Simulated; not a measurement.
Entries from a set of simulations; values are calculated unless marked as measured.

### SrBe3 (built on the sites of a database entry of Ca3Pb): the cell at rest

The structure is cubic, space group Pm-3m (No. 221). Conventional cell: a = 4.189 Å, b = 4.189 Å, c = 4.189 Å, α = 90.00°, β = 90.00°, γ = 90.00°. Nearest to Be lie 4 Sr at 2.96 Å and 8 Be at 2.96 Å. Nearest to Sr lie 12 Be at 2.96 Å. Farther neighbours are not listed.

* method: DFT PBEsol, scalar-relativistic, plane waves, norm-conserving pseudopotentials
* program: unnamed code
* settings of one run: cutoff 1197.3 eV, 10×10×10 k-mesh, Methfessel-Paxton occupations, smearing width 0.15 eV
* cost: 3 runs, 29 s in all on 4 threads of Arm Neoverse V2, shared host (the runs of this entry)
* notes: The structure was built from a prototype and need not be the compound’s stable phase. The starting cell was built on a prototype and not taken from a measurement, so the phase need not exist.
* space group after relaxation (within 0.01 Å): Pm-3m
* lattice constant a: 4.189 Å
* lattice constant b: 4.189 Å
* lattice constant c: 4.189 Å
* volume per atom: 18.4 Å³

The forces vanish by symmetry and the pressure is 0.000 GPa, within the tolerances set. The cell now holds 18.38 Å³/atom. The relaxation keeps the symmetry of its start, so it says nothing on stability against lower symmetry.

[Hosts, paths, dates, database ids (printed as entryN), source tags and the programs' standing remarks are cut or masked in the printed files.]
